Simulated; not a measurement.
# PtSeS (1T monolayer): the gap up the ladder of methods, part 2 of 2

What gap does each level of theory give for PtSeS (1T monolayer), and in what time?

Density functionals, hybrids and G0W0, plane waves, PAW. Known limits of the many-body steps: finite bands, screening cutoff and k mesh; no spin-orbit coupling in G0W0; no spin polarisation; screening cutoff under 40 eV in some runs.

So far. Step 3 (LDA+SOC on the 6×6×1 mesh): Over mesh and listed points the gap is 1.352 eV, from k = (0.133, 0.133, 0.000) to k = (0.250, 0.000, 0.000). The least direct gap found is 1.499 eV, at k = (0.200, 0.000, 0.000). On the 6×6×1 mesh alone the same run gives 1.563 eV, so that mesh misses an edge of LDA+SOC: 1.563 − 1.352 = +0.211 eV.

### 5. G0W0@LDA, 6×6×1 mesh, 375 empty bands, screening to 65 eV, PAW set soft_1 files

G0W0 replaces the xc potential by a self-energy built once from the orbitals of the start. Levels are corrected in the window of bands that the input names, at points of the mesh.

This step: G0W0 on LDA, plane waves, PAW; PAW set soft_1.

The input, input.yaml:

```yaml
crystal:
  lattice:
    - [3.5927882683, 0.0, 0.0]
    - [-1.7963941341, 3.1114459108, 0.0]
    - [0.0, 0.0, 28.2]
  atoms:
    - { symbol: Pt, position: [0.0, 0.0, 0.5023654273] }
    - { symbol: S, position: [0.3333333333, 0.6666666667, 0.5443988322] }
    - { symbol: Se, position: [0.6666666667, 0.3333333333, 0.4556011678] }
  periodic: [true, true, false]
kpoints:
  mp_grid: { grid: [6, 6, 1] }
hamiltonian:
  xc: lda
  pseudopotentials: { kind: paw, paw: { folder: soft_1 }, xc_functional: pbe }
scf:
  occupations: { method: fixed }
  convergence: { dr2_threshold: 1.0e-10 }
gw:
  n_empty_bands: 375
  ecut_chi: 65.0
  qp_bands: [v2, c2]
  qp_kpoints: band_edges
  screening: { model: contour_deformation }
```

Launch:

```bash
dft run input.yaml --threads 4 --pin off --max-ram 17510MiB --backend cpu --events-out ev --progress --plain --runs-dir out
```

Numbers of over 12 decimals in the logs are rounded to 6 here.

What it wrote:

```text
[...]
Crystal: 3 atoms, lattice volume = 315.241 Å³
Basis set: ecut = 420 eV, 6059 PW (Γ)
Bands: 24, of which v1, the nominal top of the filled ones, is band 20 counted from 1 (19 counted from 0)
Symmetry: 6 space group operations
[...]
k-points: 7 of 36 (time reversal used)
[...]
1    22     -3.3265   -16.3338    -3.2337   -20.4258  0.6960    -2.4216    -2.4682  root
[...]
6    19     -7.2372   -25.3429     3.3671   -21.8482  0.6985    -7.3656    -7.3649  root
     6    20     -6.9502   -25.3900     3.4252   -21.8340  0.6927    -7.0818    -7.0810  root
     6    21     -4.4939   -15.8100    -2.9688   -19.6067  0.7182    -3.6359    -3.6661  root
     6    22     -3.9770   -15.9483    -3.1928   -20.0107  0.7132    -3.0689    -3.1075  root
[key lines of the parts left out:]
SCF converged after 16 iterations
Free energy (F): -18500.074102 eV
Fermi energy:    -6.178058 eV
```

Run time: 2.9 min. Hardware: 4 threads of Arm Neoverse V2, shared host; peak memory 3.5 GiB; 11 min of CPU time.

This step gave:

- bands summed: 395
- plane waves in the screening matrix: 391
- G0W0 gap over the corrected points: 2.644 eV
- k of the valence top: 0.1667, 0.1667, 0
- k of the conduction bottom: 0.3333, 0.3333, 0
- starting gap on the mesh: 1.684 eV
- Z at the valence top: 0.7090
- Z at the conduction bottom: 0.7182
- least direct G0W0 gap over the corrected points: 2.792 eV

Over 6 of 7 irreducible mesh points the G0W0 gap is 2.644 eV, from k = (0.167, 0.167, 0.000) to k = (0.333, 0.333, 0.000). The LDA gap of this run on the mesh is 1.684 eV. The two states that bound the G0W0 gap lie that far apart at the start, so the correction of the gap is 2.644 − 1.684 = +0.960 eV.

### 6. Gap and time by level

Each gap is the least one over the points named; times are wall times on shared hosts, not benchmarks. A G0W0 time includes the run's own self-consistent start. Runs with listed points see these and the mesh alone, so an edge that moves elsewhere is missed. Rows marked * are further runs, not shown as steps, whose inputs differ from the G0W0 step on the same start in the columns given; solver thresholds can differ too.

```
    level   mesh       files, cutoff  bands summed, screening                          points  gap (eV)            valence top      conduction bottom  least direct gap (eV)     time
      LDA  6×6×1  soft_1 PAW, 420 eV                        -                   mesh and path     1.503  (0.133, 0.133, 0.000)  (0.250, 0.000, 0.000)                  1.631    4.8 s
  LDA+SOC  6×6×1  soft_1 PAW, 420 eV                        -          mesh and listed points     1.352  (0.133, 0.133, 0.000)  (0.250, 0.000, 0.000)                  1.499     16 s
    HSE06  6×6×1  soft_1 PAW, 420 eV                        -          mesh and listed points     2.346  (0.133, 0.133, 0.000)  (0.250, 0.000, 0.000)                  2.485     88 s
G0W0@LDA*  6×6×1  soft_1 PAW, 420 eV               174, 36 eV  6 of 7 irreducible mesh points     2.600  (0.167, 0.167, 0.000)  (0.333, 0.333, 0.000)                  2.759     38 s
 G0W0@LDA  6×6×1  soft_1 PAW, 420 eV               395, 65 eV  6 of 7 irreducible mesh points     2.644  (0.167, 0.167, 0.000)  (0.333, 0.333, 0.000)                  2.792  2.9 min
```

### 7. Summary of results

| Property | Result |
| --- | --- |
| LDA, over mesh and path | 1.503 eV |
| LDA+SOC, over mesh and listed points | 1.352 eV |
| HSE06, over mesh and listed points | 2.346 eV |
| G0W0@LDA (395 bands, 6×6×1), over 6 of 7 irreducible mesh points | 2.644 eV |
| known limits | finite bands, screening cutoff and k mesh; no spin-orbit coupling in G0W0; no spin polarisation; screening cutoff under 40 eV in some runs |

The rows run from 1.352 eV (LDA+SOC) to 2.644 eV (G0W0@LDA (395 bands, 6×6×1)). They differ in bands and screening cutoff of G0W0 and the points over which the gap was sought as well as in level, so only pairs that share these are like for like. LDA+SOC against LDA: 1.352 − 1.503 = −0.151 eV, with the same mesh, set of files (read in its fully relativistic form for the spin-orbit run) and cutoff, and both edges at the same k points. The spin-orbit run sees mesh and listed points alone, so its gap is an upper bound: the coupling can move an edge off these points, the more so as this crystal has no centre of inversion, and the change over the zone, its sign included where it is small, is not known. HSE06 against LDA: 2.346 − 1.503 = +0.843 eV, with the same mesh, files and cutoff, and both edges at the same k points. G0W0@LDA (395 bands, 6×6×1) moves the gap of its own start on the mesh by 2.644 − 1.684 = +0.960 eV, between the same two levels. Over mesh and path, LDA puts the valence top at k = (0.133, 0.133, 0.000) and conduction bottom at k = (0.250, 0.000, 0.000), where no G0W0 correction was computed. The G0W0 gap over the whole zone is therefore not known from this run; at its settings it can only be equal to or under the 2.644 eV found, and no correction is carried over from another point. For the start itself the gap is 1.503 eV over mesh and path and 1.684 eV on the mesh of the G0W0 run. What spin-orbit coupling does to the G0W0 levels was not computed, so no sum with the G0W0 gap is formed. For G0W0@LDA: from 174 bands and 36 eV to 395 bands and 65 eV the gap moves by 2.644 − 2.600 = +0.044 eV; bands and screening cutoff rise together, so their parts are not told apart. Two runs can't test a law of convergence, so the limit is not known. The G0W0 runs are scalar-relativistic. The runs have no spin polarisation, and the cell holds Pt; whether a magnetic state lies lower is not shown here. Where d states form a band edge, one-shot GW is known to depend on its start; the orbital character of the edges was not analysed here. No pair of G0W0 runs that differ in the mesh alone is shown (6×6×1 is a supercell whose nearest images lie 22 Å apart), so the error from the mesh is not known here. G0W0 is shown with one set of atomic data (soft_1 PAW), so the error from the files is not known here. A screening cutoff under 40 eV is crude: G0W0@LDA with 174 bands at 36 eV.

[Paths, hosts, dates, memory and timing lines, banners, echoed tables and standing remarks are left out of the program output.]

[Logs are printed without paths, hosts, clocks, repeated set-up lines and the standing remarks that a program may print on its own settings, such as how far it seeks lower states.]

[Runs of the session that timed out or met a known fault of the program may be left out.]

[Cells called generated may have been cut or substituted from an entry of the Crystallography Open Database or the Materials Project.]

[Hosts, paths, dates, database ids (printed as entryN), source tags and the programs' standing remarks are cut or masked in the printed files.]
